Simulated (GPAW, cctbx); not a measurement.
## Bonding in Li2CuAgCl6 as X-rays see it

Aim: compute the bonding part of the density of Li2CuAgCl6, find which reflections carry it, and see how it biases an ordinary refinement.

The start was made by putting kin elements into a known structure type; the compound need not exist, or be stable, in this form. All numbers below are calculated.

## Step 1: Find the equilibrium geometry

The density hangs on the geometry, so cell and atoms are relaxed first, with the symmetry held. The cutoff is set higher than for the density because stress converges slowly with plane waves.

Settings: GPAW 26.7.0, PBE, 670 eV, 3×3×3 k-points, Fermi–Dirac width 0.05 eV, BFGS to 0.03 eV/Å.

```text
cell
1.0
     0.000000000    4.653500000    4.653500000
     4.653500000    0.000000000    4.653500000
     4.653500000    4.653500000    0.000000000
Ag Cu Cl Li
1 1 6 2
Direct
0.000000000 0.000000000 0.000000000
0.500000000 0.500000000 0.500000000
0.740500000 0.740500000 0.259500000
0.740500000 0.259500000 0.740500000
0.259500000 0.740500000 0.259500000
0.259500000 0.740500000 0.740500000
0.259500000 0.259500000 0.740500000
0.740500000 0.259500000 0.259500000
0.250000000 0.250000000 0.250000000
0.750000000 0.750000000 0.750000000
```

```console
$ OMP_NUM_THREADS=1 mpirun -n 4 gpaw python run.py > gpaw.log
```

```text
BFGS:    0      -27.829246        1.189730
BFGS:    1      -27.902081        1.140595
BFGS:    2      -28.309973        0.773291
BFGS:    3      -28.491581        0.750045
...
BFGS:    6      -28.767085        0.324177
BFGS:    7      -28.793274        0.072453
BFGS:    8      -28.794501        0.009730
cell  6.9650 6.9650 6.9650  60.00 60.00 60.00
volume 238.920 A^3, largest force 0.002 eV/A, largest stress 0.07 GPa
```

The cell moved far, while the k-mesh and basis were chosen for the start, so the final shape may be somewhat biased.

After 8 steps the volume has changed by +18.5 % and the energy by -0.965 eV; the largest stress left is 0.07 GPa. It took 2.1 min on 4 cores of Arm Neoverse V2 (shared host), peak memory 1.6 GiB.

Relaxed structure: Fm-3m (no. 225), a = 9.8500 Å, b = 9.8500 Å, c = 9.8500 Å, α = 90.00°, β = 90.00°, γ = 90.00°.

```
atom  mult.    x    y       z
 Ag1      4    0    0       0
 Cu1      4  1/2    0       0
 Cl1     24    0    0  0.7419
 Li1      8  1/4  3/4     3/4
```

## Step 2: The all-electron density

X-rays see the whole electron density, so the PAW density is rebuilt with its core regions. Subtracting spherical free atoms from the same code cancels the cores and leaves the deformation density Δρ, the part due to bonding.

Settings: PBE, 550 eV, 4×4×4 k-points, Fermi–Dirac width 0.05 eV; primitive cell of 10 atoms.

```console
$ OMP_NUM_THREADS=1 mpirun -n 4 gpaw python run.py > gpaw.log
```

```text
|iter:   1|       0s |  -32.899358 | -0.06 |       |
|iter:   2|       1s |  -30.928991 | -1.13 | -1.09 |
|iter:   3|       3s |  -29.441390 | -1.47 | -1.19 |
...
|iter:   9|      11s |  -28.847774c| -5.75 | -3.42 |
|iter:  10|      13s |  -28.847784c| -6.73 | -3.92 |
|iter:  11|      14s |  -28.847785c| -7.69c| -4.45c|
```

```text
grid (80, 80, 80)  electrons 184.000  moved by bonding 1.800 e
deformation density beyond 0.5 A of the nuclei: max 0.128, min -0.402 e/A^3
atom        x       y       z   Voronoi charge  moment
Ag1    0.0000  0.0000  0.0000      0.332       0.00
Cu2    0.5000  0.5000  0.5000      0.315       0.00
Cl3    0.7419  0.7419  0.2581     -0.230       0.00
Cl4    0.7419  0.2581  0.7419     -0.230       0.00
Cl5    0.2581  0.7419  0.2581     -0.230       0.00
Cl6    0.2581  0.7419  0.7419     -0.230       0.00
Cl7    0.2581  0.2581  0.7419     -0.230       0.00
Cl8    0.7419  0.2581  0.2581     -0.230       0.00
Li9    0.2500  0.2500  0.2500      0.368       0.00
Li10   0.7500  0.7500  0.7500      0.368       0.00
mean inner potential of superposed free atoms 10.062 V
total magnetic moment 0.000 muB
```

Deformation density in a plane through the shortest contact of the Cu atom at the origin, in 0.01 e/Å³ (clipped at ±99); x from -1.6 to 4.0 Å, y from 2.4 down to -2.4 Å:

```text
  0   2   6   6   .   .   7   4   1   0  -1  -1   0   0   2   4
  0   1   3   0   .  -6   3   2   1   0   0   0   0   0   1   2
  0   0   1   2   1   1   2   1   0   0   0   0   0   0   0   1
  0   0   0   2   4   4   1   0   0   1   2   2   1   0   0   0
  1   1  -1  -3  -8  -6  -2   0   1   2   4   6   3   1   0  -1
  2   3  -3  -7   . -11  -7   0   3  -1   0   .  -3   1   2  -4
  0   5  -6 -49   .   . -22   1   5  -6   .   . -11   0   3  -7
  2   3  -3  -7   . -11  -7   0   3  -1   0   .  -3   1   2  -4
  1   1  -1  -3  -8  -6  -2   0   1   2   4   6   3   1   0  -1
  0   0   0   2   4   4   1   0   0   1   2   2   1   0   0   0
  0   0   1   2   1   1   2   1   0   0   0   0   0   0   0   1
  0   1   3   0   .  -6   3   2   1   0   0   0   0   0   1   2
  0   2   6   6   .   .   7   4   1   0  -1  -1   0   0   2   4
```

Atoms in or within 0.15 Å of the plane: Cu (0.0, 0.0), Cl (2.4, 0.0), Cl (0.0, 2.4), Cl (0.0, -2.4) Å. Dots mark points within about 0.45 Å of a nucleus; large values next to them are atomic features.

Cl gains most (-0.23 e) and Li loses most (+0.37 e), as electronegativity suggests. Such charges fall far short of formal ones, since overlapping free atoms already put density on their neighbours. Along the shortest contact from the Cu atom at the map's origin, Cu–Cl at 2.38 Å, Δρ is +0.04 e/Å³ at the midpoint and highest, +0.05, 1.31 Å from Cu (points within 0.5 Å of a nucleus left out): little piles up between the atoms. At the midpoints of other shortest contacts it is +0.03 (Ag–Cl, 2.54 Å) and 0.00 (Cl–Cl, 3.37 Å) e/Å³. Point values carry grid noise of about 0.01 e/Å³. The run needed 11 iterations, 25 s.

## Step 3: From the density to structure factors

The Fourier components of Δρ, added to those of the free atoms, give the static X-ray structure factors; the Mott–Bethe relation turns them into the Fourier components V of the potential that fast electrons feel.

```text
static structure factors of the conventional cell: F in electrons, V (Mott-Bethe) in volts
   h  k  l      d  |F| table  |F| free   |F| DFT   change   |V| free  |V| DFT  change %
   1  1  1  5.6869    49.415    49.550    49.380   -0.170     0.271    0.297      9.7
   0  2  0  4.9250   388.198   388.021   388.738    0.718     3.336    3.253     -2.5
   0  2  2  3.4825   174.619   174.046   170.360   -3.686     1.126    1.340     19.0
   1  3  1  2.9699    66.685    66.895    67.187    0.292     0.505    0.493     -2.4
   2  2  2  2.8435    62.610    63.628    66.698    3.069     2.415    2.296     -4.9
   0  4  0  2.4625   543.123   542.594   542.641    0.047     5.544    5.542     -0.0
   1  3  3  2.2597    79.488    79.887    80.310    0.423     0.648    0.638     -1.6
   0  4  2  2.2025   311.287   310.561   310.088   -0.473     2.404    2.415      0.5
   2  4  2  2.0106   154.871   153.736   153.862    0.126     0.715    0.712     -0.3
   3  3  3  1.8956    90.399    90.910    91.350    0.441     0.741    0.733     -1.0
   1  5  1  1.8956    23.749    24.120    24.389    0.268     0.001    0.006        -
   0  4  4  1.7413   458.578   458.258   457.108   -1.150     3.958    3.974      0.4
   1  5  3  1.6650    38.649    39.041    39.358    0.316     0.167    0.162     -2.5
   2  4  4  1.6417   268.754   268.324   267.835   -0.488     1.846    1.852      0.3
```

The largest X-ray change is -3.69 e on 022, 2.1 % of |F|. For electrons V goes as (Z − F)/g², so a change of F counts against Z − F, which is small at low angle and wherever the atoms' terms cancel: |V| of 022 moves by +19.0 % (1.13 to 1.34 V) against -2.1 % in |F|. The last three rows still change by up to 1.15 e; the table stops while the angles are still low. The tabulated Hartree–Fock atoms differ from the free DFT atoms by up to 1.14 e, so the choice of reference atom matters too.

## Step 4: The functional ladder

The same geometry is run with other functionals, to see whether the bonding signal is larger than the spread between approximations. Free atoms are LDA for LDA and PBE otherwise; meta-GGAs and hybrids keep PBE cores. Any other changed setting is in the row's label.

| run | ΔF 022 (e) | ΔF 222 (e) | ΔF 044 (e) | q(Cl) (e) | moved (e) | time |
| --- | --- | --- | --- | --- | --- | --- |
| PBE | -3.686 | +3.069 | -1.150 | -0.230 | 1.800 | 25 s |
| LDA | -3.505 | +2.663 | -1.186 | -0.213 | 1.660 | 24 s |
| SCAN | -3.802 | +3.082 | -1.190 | -0.246 | 1.943 | 57 s |

At the base's settings ΔF(022) spans -3.802 to -3.505 e, a spread of 8 % of the PBE value; over the three listed reflections the spread is at most 14 %, so sign and size hold across the functionals. Times are from shared hosts.

## Step 5: Refining ordinary atoms against data with bonding

Routine crystallography fits spherical atoms. To see the bias, intensities are simulated from tabulated atoms plus the DFT change ΔF, so that bonding alone can misfit (15592 reflections of the full sphere, merged to the counts below, to 0.4 Å, 0.5 % proportional noise plus counting noise, assumed isotropic U as listed, Δρ smeared by the mean U) and refined with cctbx over different ranges.

| range | data | R1 | GooF | U Ag1 (true 0.0064) | U Cu1 (true 0.0077) | U Cl1 (true 0.0091) | U Li1 (true 0.0132) | largest shift (Å) | Δρ max, min (e/Å³) |
| --- | --- | --- | --- | --- | --- | --- | --- | --- | --- |
| all data | 450 | 0.0039 | 1.27 | 0.0064 | 0.0077 | 0.0091 | 0.0135 | 0.0000 | 0.22, -0.51 |
| low resolution, d > 0.84 | 66 | 0.0037 | 2.19 | 0.0063 | 0.0077 | 0.0090 | 0.0132 | 0.0000 | 0.08, -0.11 |
| high order, d < 0.75 | 361 | 0.0041 | 1.03 | 0.0064 | 0.0077 | 0.0091 | 0.0135 | 0.0000 | 0.29, -0.36 |
| occupancies free, d > 0.7 | 103 | 0.0032 | 1.79 | 0.0064 | 0.0076 | 0.0091 | 0.0122 | 0.0001 | 0.11, -0.13 |

With all data GooF is 1.27, diluted by the many high-angle data; the misfit shows at low resolution; the top residual peak lies 0.00 Å from Cu and 2.38 Å from Cl, on the atom. No U is off by more than 3 s.u. at low resolution. With Ag1 held at 1 and the scale free, the other occupancies refine to Cu1 0.996(0.002), Cl1 0.999(0.002) and Li1 0.971(0.017), within three s.u. of full.

## Step 6: Answer

Bonding moves 1.80 e in the primitive cell of Li2CuAgCl6 and changes the structure factors of the conventional cell in the table above by at most 3.69 e (022, 2.1 %), and among reflections above 2 % of the strongest by up to 4.8 % (222). The shortest bond, Cu–Cl, has Δρ = +0.04 e/Å³ at its midpoint. At the base's settings ΔF(022) spans -3.802 to -3.505 e, a spread of 8 % of the PBE value; over the three listed reflections the spread is at most 14 %, so sign and size hold across the functionals. With all data GooF is 1.27, diluted by the many high-angle data. Limits: static density, frozen cores, no spin–orbit coupling; no Hubbard U on Cu.

[Outputs are excerpts: Python notices, other lines and further rows are left out; steps that failed or that the build refused (PBEsol, TPSS) are not shown.]

[Logs are printed without paths, hosts, clocks, repeated set-up lines and the standing remarks that a program may print on its own settings, such as how far it seeks lower states.]
